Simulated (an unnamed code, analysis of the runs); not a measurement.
# Scatterers in a linear Co chain

Which defect blocks the current most, and in which spin?

Method: DFT PBE, plane waves, PAW; relaxation of a chain's period, in the first sound run; inputs show where later runs differ, in the unnamed code.

Most raw output is cut from this account.

In doubt: warnings of the run leave room for a lower electronic state (steps 4, 5), so energies may not be the lowest and differences between runs may mislead.

### 1. Set-up

The cell holds 1 atom: 1 Co. Its edges and angles: a = 7.500 Å, b = 7.500 Å, c = 2.344 Å, α = 90.0°, β = 90.0°, γ = 90.0°. Vacuum lies along a and b. The structure's axis is c.

As a file:

```cif
data_structure
_symmetry_space_group_name_H-M 'P 1'
_symmetry_Int_Tables_number 1
_cell_length_a 7.5000
_cell_length_b 7.5000
_cell_length_c 2.3436
_cell_angle_alpha 90.000
_cell_angle_beta 90.000
_cell_angle_gamma 90.000
_cell_volume 131.83
loop_
_atom_site_label
_atom_site_type_symbol
_atom_site_fract_x
_atom_site_fract_y
_atom_site_fract_z
_atom_site_occupancy
Co1 Co 0.50000 0.50000 0.00000 1
```

### 2. Relaxing the period

Band widths follow the bond lengths, so the chain is relaxed first. The atoms and the third cell vector are free; the box across stays fixed as vacuum. Moments are seeded so that a magnetic state can form if it lies lower. A Fermi-Dirac smearing is set since the result may be a metal. The pressure printed is a third of the stress's trace over the whole box, vacuum included; only the stress along the axis is relaxed.

Contents of input.yaml:

```yaml
crystal:
  lattice:
    - [7.5, 0.0, 0.0]
    - [0.0, 7.5, 0.0]
    - [0.0, 0.0, 2.3436]
  atoms:
    - { symbol: Co, position: [0.5, 0.5, 0.0], spin: 2.0 }
magnetization:
  spin_polarized: true
kpoints:
  mp_grid: { grid: [1, 1, 35] }
scf:
  occupations: { method: fermi_dirac, width: 0.05 }
hamiltonian:
  xc: pbe
relax:
  cell: { fix: [a, b, alpha, beta, gamma] }
  max_steps: 60
```

On the command line:

```sh
> dft run input.yaml --threads 4 --pin off --max-ram 8192MiB --backend cpu --events-out ev --progress --plain --runs-dir out
```

Wall time 7.5 s (4 threads of Arm Neoverse V1, shared host); peak memory 0.4 GiB.

Step by step:

```csv
step,energy less that of the first step (eV),largest force component (eV/Å),pressure (GPa),volume (Å³)
1,0.0000,0.0000,-0.76,131.83
2,-0.0257,0.0000,-0.56,129.40
3,-0.0440,0.0000,0.04,123.99
4,-0.0452,0.0000,-0.12,125.27
5,-0.0453,0.0000,-0.10,125.10
6*,-0.0446,0.0000,-0.10,125.10
```

Relaxation steps marked * repeat the geometry before them on a plane-wave basis chosen anew for their cell, so energy and pressure can jump there.

```csv
cell as run,before,after,change
c (Å),2.344,2.224,-5.1 %
```

The relaxed structure:

```xyz
1
Lattice="7.5000 0.0000 0.0000 0.0000 7.5000 0.0000 0.0000 0.0000 2.2239" Properties=species:S:1:pos:R:3
Co    3.7500    3.7500    0.0000
```

This step gave:

| Quantity | Value |
| --- | --- |
| energy at zero smearing | -5123.0343 eV |
| total moment | 2.246 μB |
| absolute moment | 2.269 μB |
| cell length along the wire | 2.224 Å |

Site moment by atom:

```csv
atom,site moment (μB)
Co1,2.06
```

The cell's length comes to 2.224 Å with an absolute moment of 2.27 μB a cell.

### 3. Bands of the perfect wire

This step: DFT PBE, plane waves, PAW; channels and complex bands of a perfect chain (unnamed code).

At the relaxed period the Bloch states of the perfect chain are found at each energy: those that move forward count the open channels, and those that decay describe how a disturbance dies away inside the wire itself. An energy step of 0.035 eV is under the 0.039 eV that the program asks for its thermal average at 300 K.

input.yaml, the sections that differ from step 2:

```yaml
crystal:
  lattice:
    - [7.5, 0.0, 0.0]
    - [0.0, 7.5, 0.0]
    - [0.0, 0.0, 2.2239191674]
  atoms:
    - { symbol: Co, position: [0.5, 0.5, 0.0], spin: 2.06 }
kpoints:
  mp_grid: { grid: [1, 1, 36] }
output:
  transmission:
    e_range: [-2, 2]
    de: 0.035
    kmesh: [1, 1]
    reduced_basis: true
    leads: [[0, 0]]
# magnetization, scf, hamiltonian: as in step 2
# relax: removed
```

It took 31 s on 4 threads; peak memory 0.49 GiB.

Numbers from this step:

```yaml
total_moment: 2.270 μB
absolute_moment: 2.288 μB
channels_at_the_energy_nearest_the_fermi_level_spin_up: 1
channels_at_the_energy_nearest_the_fermi_level_spin_down: 4
conductance_of_the_lead_as_this_run_defines_it: 2.501 G₀
band_gap: 0 eV
```

Table of open channels of the lead by energy, zero at the Fermi level:

```csv
energy (eV),spin up,spin down
-2.000,4,1
-1.895,5,1
-1.790,5,1
-1.685,5,1
-1.615,5,1
-1.510,5,3
-1.405,5,3
-1.300,4,3
-1.195,4,3
-1.090,4,3
-0.985,3,3
-0.915,1,4
-0.810,1,5
-0.705,1,5
-0.600,1,5
-0.495,1,5
-0.390,1,5
-0.285,1,5
-0.215,1,5
-0.110,1,4
-0.005,1,4
0.100,1,4
0.205,1,4
0.310,1,5
0.415,1,5
0.485,1,5
0.590,1,5
0.695,1,5
0.800,1,5
0.905,1,5
1.010,1,5
1.115,1,4
1.185,1,3
1.290,1,1
1.395,1,1
1.500,1,1
1.605,1,1
1.710,1,1
1.815,1,1
1.885,1,1
```

Spin up; the slowest values at each energy, most degenerate partners merged, listed up to 1.5 1/Å. Table of Im kz of the slowest decaying states by energy, zero at the Fermi level:

```csv
energy (eV),decay 1 (Å⁻¹),decay 2 (Å⁻¹),decay 3 (Å⁻¹),decay 4 (Å⁻¹)
-2.000,0.338,0.752,1.26,1.28
-1.790,0.875,1.25,1.26,1.41
-1.615,0.956,1.23,1.24,1.39
-1.405,1.04,1.21,1.22,1.37
-1.195,0.439,1.10,1.19,1.20
-0.985,0.167,0.650,1.16,1.17
-0.810,0.167,0.295,0.767,1.15
-0.600,0.246,0.394,0.874,1.12
-0.390,0.294,0.470,0.959,1.10
-0.215,0.321,0.522,1.02,1.07
-0.005,0.342,0.577,1.05,1.08
0.205,0.354,0.624,1.02,1.09
0.415,0.357,0.665,0.988,1.07
0.590,0.354,0.697,0.964,1.06
0.800,0.344,0.731,0.933,1.05
1.010,0.326,0.762,0.901,1.04
1.185,0.304,0.786,0.874,1.03
1.395,0.269,0.813,0.840,1.01
1.605,0.220,0.805,0.837,0.995
1.815,0.143,0.768,0.860,0.965
```

Spin down; the slowest values at each energy, most degenerate partners merged, listed up to 1.5 1/Å. Table of Im kz of the slowest decaying states by energy, zero at the Fermi level:

```csv
energy (eV),decay 1 (Å⁻¹),decay 2 (Å⁻¹),decay 3 (Å⁻¹),decay 4 (Å⁻¹)
-2.0000,0.447,0.636,0.982,1.22
-1.7550,0.306,0.561,0.898,1.17
-1.5100,0.470,0.794,1.12,1.20
-1.2650,0.352,0.656,1.06,1.17
-0.9850,0.0886,0.400,0.989,1.14
-0.7400,0.914,1.12,1.16,1.32
-0.4950,0.823,1.09,1.13,1.29
-0.2500,0.709,1.07,1.10,1.26
-0.0050,0.439,0.552,1.04,1.07
0.2400,0.272,0.651,1.02,1.04
0.4850,0.788,0.992,1.00,1.17
0.7650,0.904,0.964,0.964,1.13
1.0100,0.928,0.942,0.985,1.10
1.2550,0.0688,0.195,0.445,0.890
1.5000,0.142,0.333,0.637,0.851
1.7450,0.157,0.422,0.765,0.809
```

By hand: the program gives 3.4443 × 10^14 S/m² over the cell's cross-section of 56.25 Å² = 5.625 × 10^-19 m², so one cell conducts 1.937 × 10^-4 S. Divided by G0 = 2e²/h = 7.748 × 10^-5 S this is 2.50 G0, a resistance of 5.16 kΩ.

At the computed energy nearest the Fermi level there are 1 spin-up and 4 spin-down channels, and the thermal average gives 2.50 G₀.

### 4. Relaxation of the scattering region, 14 atoms

This step: DFT PBE, plane waves, PAW; relaxation of a junction in a chain, ends held (unnamed code).

System of this step: linear Co chain, two Co replaced by Li, 3 periods apart. The cell holds 14 atoms: 12 Co and 2 Li. Its edges and angles: a = 7.500 Å, b = 7.500 Å, c = 31.207 Å, α = 90.0°, β = 90.0°, γ = 90.0°. Regions: held atoms, 8 atoms (8 Co); free atoms, 6 atoms (4 Co and 2 Li). Vacuum lies along a and b. The structure's axis is c.

6 atoms at the defect are free to relax, while 8 stay where the perfect chain has them, so that the ends still repeat as a lead.

Contents of input.yaml:

```yaml
crystal:
  lattice:
    - [7.5, 0.0, 0.0]
    - [0.0, 7.5, 0.0]
    - [0.0, 0.0, 31.206868344]
  atoms:
    - { symbol: Co, position: [0.5, 0.5, 0.0], spin: 2.06 }
    - { symbol: Co, position: [0.5, 0.5, 0.071263773], spin: 2.06 }
    - { symbol: Co, position: [0.5, 0.5, 0.142527545], spin: 2.06 }
    - { symbol: Co, position: [0.5, 0.5, 0.213791318], spin: 2.06 }
    - { symbol: Co, position: [0.5, 0.5, 0.28505509], spin: 2.06 }
    - { symbol: Co, position: [0.5, 0.5, 0.356318863], spin: 2.06 }
    - { symbol: Li, position: [0.5, 0.5, 0.428159431] }
    - { symbol: Co, position: [0.5, 0.5, 0.5], spin: 2.06 }
    - { symbol: Co, position: [0.5, 0.5, 0.571263773], spin: 2.06 }
    - { symbol: Li, position: [0.5, 0.5, 0.643104341] }
    - { symbol: Co, position: [0.5, 0.5, 0.71494491], spin: 2.06 }
    - { symbol: Co, position: [0.5, 0.5, 0.786208682], spin: 2.06 }
    - { symbol: Co, position: [0.5, 0.5, 0.857472455], spin: 2.06 }
    - { symbol: Co, position: [0.5, 0.5, 0.928736227], spin: 2.06 }
magnetization:
  spin_polarized: true
kpoints:
  mp_grid: { grid: [1, 1, 2] }
scf:
  occupations: { method: fermi_dirac, width: 0.05 }
hamiltonian:
  xc: pbe
relax:
  constraints: [{ sites: [0, 1, 2, 3, 10, 11, 12, 13] }]
  f_tol: 0.03
  max_steps: 40
```

The job ended after 3.9 min (4 threads; peak memory 3.9 GiB).

Relaxation path:

```csv
step,energy less that of the first step (eV),largest force component (eV/Å)
1,0.0000,2.0671
2,-0.3195,1.2742
3,-0.4546,0.7040
4,-0.4706,0.1530
5,-0.4720,0.0083
```

The atoms that moved most (Å):

```csv
atom,dx,dy,dz,length
Co6,0.000,0.000,-0.278,0.278
Co9,0.000,0.000,-0.256,0.256
Li7,0.000,0.000,-0.178,0.178
Co5,0.000,0.000,-0.098,0.098
Li10,0.000,0.000,-0.088,0.088
Co8,0.000,0.000,-0.010,0.010
```

Numbers from this step:

```
energy at zero smearing : -61883.6115 eV
total moment            : 27.88 μB
absolute moment         : 28.63 μB
```

Site moment by atom:

```csv
atom,site moment (μB)
Co1,2.08
Co2,2.09
Co3,2.09
Co4,2.01
Co5,2.03
Co6,1.95
Li7,0.05
Co8,2.02
Co9,2.03
Li10,0.05
Co11,2.02
Co12,2.12
Co13,2.07
Co14,2.09
```

The largest force component on a free atom ends at 0.008 eV/Å, under the limit of 0.03. The first Li ends nearest to Co at 2.34 Å and Co at 2.41 Å.

### 5. Transmission, 14 atoms

This step: DFT PBE, plane waves, PAW; transmission of a junction in a chain (unnamed code).

The cell is now read as a scatterer between two semi-infinite leads, named by two sites one period apart. The scattering states in its self-consistent potential are matched to the leads' states at each energy. One point across is taken, as for a wire in vacuum.

Contents of input.yaml:

```yaml
crystal:
  lattice:
    - [7.5, 0.0, 0.0]
    - [0.0, 7.5, 0.0]
    - [0.0, 0.0, 31.206868344]
  atoms:
    - { symbol: Co, position: [0.5, 0.5, -2.0e-10], spin: 2.06 }
    - { symbol: Co, position: [0.5, 0.5, 0.0712637728], spin: 2.06 }
    - { symbol: Co, position: [0.5, 0.5, 0.1425275453], spin: 2.06 }
    - { symbol: Co, position: [0.5, 0.5, 0.2137913178], spin: 2.06 }
    - { symbol: Co, position: [0.5, 0.5, 0.2819077302], spin: 2.03 }
    - { symbol: Co, position: [0.5, 0.5, 0.3474091311], spin: 1.95 }
    - { symbol: Li, position: [0.5, 0.5, 0.4224565467], spin: 0.05 }
    - { symbol: Co, position: [0.5, 0.5, 0.4996864476], spin: 2.02 }
    - { symbol: Co, position: [0.5, 0.5, 0.5630624432], spin: 2.03 }
    - { symbol: Li, position: [0.5, 0.5, 0.640277202] }
    - { symbol: Co, position: [0.5, 0.5, 0.7149449098], spin: 2.06 }
    - { symbol: Co, position: [0.5, 0.5, 0.7862086823], spin: 2.06 }
    - { symbol: Co, position: [0.5, 0.5, 0.8574724548], spin: 2.06 }
    - { symbol: Co, position: [0.5, 0.5, 0.9287362273], spin: 2.06 }
magnetization:
  spin_polarized: true
kpoints:
  mp_grid: { grid: [1, 1, 4] }
scf:
  occupations: { method: fermi_dirac, width: 0.05 }
hamiltonian:
  xc: pbe
output:
  transmission:
    e_range: [-2, 2]
    de: 0.035
    kmesh: [1, 1]
    reduced_basis: true
    leads: [[13, 0]]
  dos: { projected: true, e_range: [-4, 3] }
  write_potential: true
  write_density: true
  volumetric_format: npy
  elf: true
```

It took 17 min on 4 threads; peak memory 4.9 GiB.

This step gave:

* energy at zero smearing: -61883.6879 eV
* total moment: 27.91 μB
* absolute moment: 28.69 μB
* transmission at the energy nearest the Fermi level, spin up: 0.02184
* transmission at the energy nearest the Fermi level, spin down: 0.7026
* step of the lead's Hamiltonian: 32 meV
* conductance of the junction: 0.3686 G₀

Transmission against energy, zero at the Fermi level:

```csv
energy (eV),spin up,spin down
-2.000,0.167,5.0e-7
-1.930,0.889,1.4e-6
-1.790,0.00456,9.0e-6
-1.615,0.00757,1.1e-4
-1.405,0.0130,0.0683
-1.195,0.0323,0.00567
-0.985,0.194,0.00239
-0.845,0.994,0.00614
-0.810,0.889,0.00632
-0.600,0.137,0.0114
-0.390,0.0528,0.0353
-0.215,0.0321,0.124
-0.005,0.0218,0.703
0.100,0.0194,0.984
0.205,0.0181,0.598
0.310,0.0177,1.27
0.415,0.0180,0.372
0.590,0.0201,0.238
0.800,0.0261,0.180
1.010,0.0378,0.156
1.185,0.0556,0.138
1.395,0.0969,0.152
1.605,0.191,0.181
1.815,0.435,0.239
```

Open channels of the lead against energy, zero at the Fermi level:

```csv
energy (eV),spin up,spin down
-2.00,4,1
-1.90,5,1
-1.79,5,1
-1.69,5,1
-1.58,5,1
-1.48,5,3
-1.37,4,3
-1.23,4,3
-1.12,4,3
-1.02,3,3
-0.92,1,4
-0.81,1,4
-0.70,1,5
-0.60,1,5
-0.49,1,5
-0.39,1,5
-0.28,1,5
-0.18,1,5
-0.07,1,4
-0.01,1,4
0.07,1,4
0.17,1,4
0.28,1,5
0.38,1,5
0.48,1,5
0.59,1,5
0.69,1,5
0.80,1,5
0.91,1,5
1.01,1,4
1.11,1,4
1.22,1,1
1.36,1,1
1.47,1,1
1.57,1,1
1.68,1,1
1.78,1,1
1.89,1,1
1.99,1,1
```

Projected DOS an atom over height of the atomic layer and energy from the Fermi level. Layers: Co Co Co Co Co Li Co Co Li Co Co Co Co Co (hydrogen named only where alone); broadened by a Gaussian of 0.15 eV, since few k-points sample the long cell.

Ten even steps from '0' (0.00 states/eV) to '9' (7.07 states/eV), each cell a mean:
```
00000000000000
11210000001111
23322000022433
44444011045444
21133066023112
11011055021011
12101022021121
34403022041333
53434022044434
33333022023233
24443000023343
53323011054644
65556044075656
34366099044233
12223066032212
22312033031222
44413022042444
44243011035233
21011011013212
11131000002221
01131022000010
00000033000000
```
Columns: height of the atomic layer (Å) from 2.22 to 31.2 (not evenly spaced); rows upwards: energy from the Fermi level (eV) from -3.98 to 1.47.

Site moment by atom:

```csv
atom,site moment (μB)
Co1,2.08
Co2,2.09
Co3,2.09
Co4,2.01
Co5,2.03
Co6,1.95
Li7,0.06
Co8,1.98
Co9,1.98
Li10,0.06
Co11,2.02
Co12,2.12
Co13,2.07
Co14,2.09
```

Spin density in the ca plane at fractional y = 0.500, with atoms of Co and Li within 0.2 Å of it.

Values in e/Å³, 11 rows by 16 columns, each cell a mean:
```
0.0 0.0 0.0 0.0 0.0 0.0 0.0 0.0 0.0 0.0 0.0 0.0 0.0 0.0 0.0 0.0
0.0 0.0 0.0 0.0 0.0 0.0 0.0 0.0 0.0 0.0 0.0 0.0 0.0 0.0 0.0 0.0
0.0 0.0 0.0 0.0 0.0 0.0 0.0 0.0 0.0 0.0 0.0 0.0 0.0 0.0 0.0 0.0
0.0 0.0 0.0 0.0 0.0 0.0 0.0 0.0 0.0 0.0 0.0 0.0 0.0 0.0 0.0 0.0
0.6 0.1 0.8 0.2 0.4 0.3 0.5 0.5 0.0 0.0 0.1 0.6 0.1 0.5 0.2 0.0
3.1 0.2 2.7 0.7 2.0 1.4 1.6 1.7 0.0 0.0 0.1 2.8 0.6 2.8 0.7 0.0
0.1 0.0 0.3 0.1 0.1 0.1 0.2 0.3 0.0 0.0 0.0 0.2 0.0 0.1 0.1 0.0
0.0 0.0 0.0 0.0 0.0 0.0 0.0 0.0 0.0 0.0 0.0 0.0 0.0 0.0 0.0 0.0
0.0 0.0 0.0 0.0 0.0 0.0 0.0 0.0 0.0 0.0 0.0 0.0 0.0 0.0 0.0 0.0
0.0 0.0 0.0 0.0 0.0 0.0 0.0 0.0 0.0 0.0 0.0 0.0 0.0 0.0 0.0 0.0
0.0 0.0 0.0 0.0 0.0 0.0 0.0 0.0 0.0 0.0 0.0 0.0 0.0 0.0 0.0 0.0
```
Columns run along c (16.0 Å, from fractional 0.13 to 0.64 of the cell), rows up along a (7.5 Å). Atoms in or near the plane, at fractional coordinates: Co at (0.14, 0.50), Co at (0.21, 0.50), Co at (0.28, 0.50), Co at (0.35, 0.50), Li at (0.42, 0.50), Co at (0.50, 0.50), Co at (0.56, 0.50), Li at (0.64, 0.50).

Valence density in the ca plane at fractional y = 0.500, with atoms of Co and Li within 0.2 Å of it. It is the smooth field of the valence electrons, not physical close to the nuclei.

Ten steps, logarithmic in the rise over the least value, from '0' (0 e/Å³) to '9' (44 e/Å³), each cell a mean:
```
00000000000000000000000000000000000000000000
00000000000000000000000000000000000000000000
00000000000000000000000000000000000000000000
00000000000000000000000000000000000000000000
00000000000000000000000000000000000000000000
00000000000000000000000000000000000000000000
00000000000000000000000000000000000000000000
22210012210112210122100000000012211112210000
56521146531256521356410013200025652246631001
79841279842379842489720036510148973269951004
68731268741268731478620024400137863258841003
34311124321134311234210001000013431124420000
11100001000011100001000000000001110001100000
00000000000000000000000000000000000000000000
00000000000000000000000000000000000000000000
00000000000000000000000000000000000000000000
00000000000000000000000000000000000000000000
00000000000000000000000000000000000000000000
00000000000000000000000000000000000000000000
00000000000000000000000000000000000000000000
```
Columns run along c (16.0 Å, from fractional 0.13 to 0.64 of the cell), rows up along a (7.5 Å). Atoms in or near the plane, at fractional coordinates: Co at (0.14, 0.50), Co at (0.21, 0.50), Co at (0.28, 0.50), Co at (0.35, 0.50), Li at (0.42, 0.50), Co at (0.50, 0.50), Co at (0.56, 0.50), Li at (0.64, 0.50).

Electrostatic potential energy in the ca plane at fractional y = 0.500, with atoms of Co and Li within 0.2 Å of it. With pseudopotentials it is smooth inside the atoms' cores, unlike the true potential.

Values in eV, 11 rows by 16 columns, each cell a mean:
```
  2   2   2   2   2   2   2   2   2   2   2   2   2   2   2   2
  2   2   2   2   2   2   2   2   1   1   1   2   2   2   2   1
  2   2   2   2   2   2   2   1   1   1   1   1   2   1   1   1
 -2   0  -2  -1  -1  -1  -2  -2  -1  -2   0  -2  -1  -2  -1  -1
-37 -11 -33 -19 -28 -24 -26 -27  -6 -16  -5 -34 -19 -34 -18  -8
-58 -22 -51 -33 -46 -41 -43 -43 -11 -32  -8 -53 -35 -53 -31 -15
-23  -6 -21 -11 -17 -15 -16 -16  -4 -10  -3 -21 -11 -21 -11  -5
  0   1   0   1   0   0   0   0   0  -1   0   0   0   0   0   0
  2   2   2   2   2   2   2   1   1   1   1   1   2   2   1   1
  2   2   2   2   2   2   2   2   2   1   2   2   2   2   2   1
  2   2   2   2   2   2   2   2   2   2   2   2   2   2   2   2
```
Columns run along c (16.0 Å, from fractional 0.13 to 0.64 of the cell; values clipped at the 3rd and 97th percentile), rows up along a (7.5 Å). Atoms in or near the plane, at fractional coordinates: Co at (0.14, 0.50), Co at (0.21, 0.50), Co at (0.28, 0.50), Co at (0.35, 0.50), Li at (0.42, 0.50), Co at (0.50, 0.50), Co at (0.56, 0.50), Li at (0.64, 0.50).

By hand: the program gives 5.0778 × 10^13 S/m² over the cell's cross-section of 56.25 Å² = 5.625 × 10^-19 m², so one cell conducts 2.856 × 10^-5 S. Divided by G0 = 2e²/h = 7.748 × 10^-5 S this is 0.369 G0, a resistance of 35.0 kΩ.

The conductance is 0.369 G₀, with 1 spin-up and 4 spin-down channels open in the lead. The lead's Hamiltonian steps by 32.0 meV, which the program calls too much for a lead. The largest term of the program's error estimate is 35 %.

### 6. Landauer integrals

This step: Landauer integrals over the computed T(E), interpolated linearly between its energies (analysis of the runs above).

Conductance and thermopower are moments of T(E) over the thermal window; sliding the window along E stands for a gate that leaves T(E) rigid.

This step gave:

```
conductance at 300 K, interpolated from T(E) : 0.3679 G₀
thermopower at 300 K                         : -35.76 μV/K
Lorenz number over L0                        : 0.8687
spin polarisation of the transmission        : -94.20 %
```

T(E) held rigid; rough near sharp steps of T(E). Conductance at 300 K against shift of the leads' level:

```csv
shift of the leads' level (eV),conductance at 300 K (G₀)
-1.65,0.00353
-1.55,0.00509
-1.45,0.0174
-1.40,0.0346
-1.30,0.0206
-1.20,0.0204
-1.10,0.0368
-1.05,0.0578
-0.95,0.184
-0.85,0.401
-0.75,0.264
-0.65,0.112
-0.60,0.0803
-0.50,0.0521
-0.40,0.0457
-0.30,0.0555
-0.20,0.0918
-0.15,0.129
-0.05,0.269
0.05,0.447
0.15,0.411
0.20,0.339
0.30,0.384
0.40,0.235
0.50,0.156
0.60,0.128
0.65,0.120
0.75,0.108
0.85,0.100
0.95,0.0972
1.05,0.0979
1.10,0.0986
1.20,0.0993
1.30,0.110
1.40,0.126
1.45,0.137
1.55,0.166
1.65,0.211
```

T(E) held rigid; rough near sharp steps of T(E). The thermopower at 300 K by shift of the leads' level:

```csv
shift of the leads' level (eV),thermopower at 300 K (μV/K)
-1.6,-29.6
-1.4,-42.8
-1.2,-35.8
-1.0,-89.7
-0.8,28.6
-0.6,45.8
-0.4,-2.23
-0.2,-47.6
0.0,-35.8
0.2,20.8
0.4,45.0
0.6,11.5
0.8,5.14
1.0,-0.464
1.2,-5.08
1.4,-11.4
1.6,-17.5
```

The two levels move by half the bias each and T(E) is held rigid. The current from the zero-bias T(E) by bias:

```csv
bias (V),current from the zero-bias T(E) (μA)
0.000,0
0.100,2.83
0.200,5.49
0.300,7.80
0.400,9.67
0.500,11.2
0.600,12.8
0.700,14.5
0.800,15.7
0.900,16.7
1.000,17.6
1.100,18.4
1.200,19.1
1.300,20.0
1.400,21.0
1.500,22.2
1.600,23.9
1.700,25.8
1.800,27.6
1.900,28.9
2.000,29.8
```

By hand, Mott's formula: S = −(π²k²T/3e) d ln T/dE, and π²k²T/3e = 7.33 μV/K × eV at 300 K. The computed T is 0.422 at -0.075 eV and 1.00 at +0.065 eV (both spins added), so d ln T/dE ≈ 6.20 per eV and S ≈ -45.4 μV/K, against -35.8 from the integrals. The two differ since ln T is not straight over the thermal window.

The thermopower is -35.8 μV/K. The Lorenz ratio is 0.87, where the Wiedemann-Franz law gives 1. Moving the level by up to 0.1 eV either way gives -55 to 5.8 μV/K.

[end of part 1 of 2]

[Logs are printed without paths, hosts, clocks, repeated set-up lines and the standing remarks that a program may print on its own settings, such as how far it seeks lower states.]

[Hosts, paths, dates, database ids (printed as entryN), source tags and the programs' standing remarks are cut or masked in the printed files.]
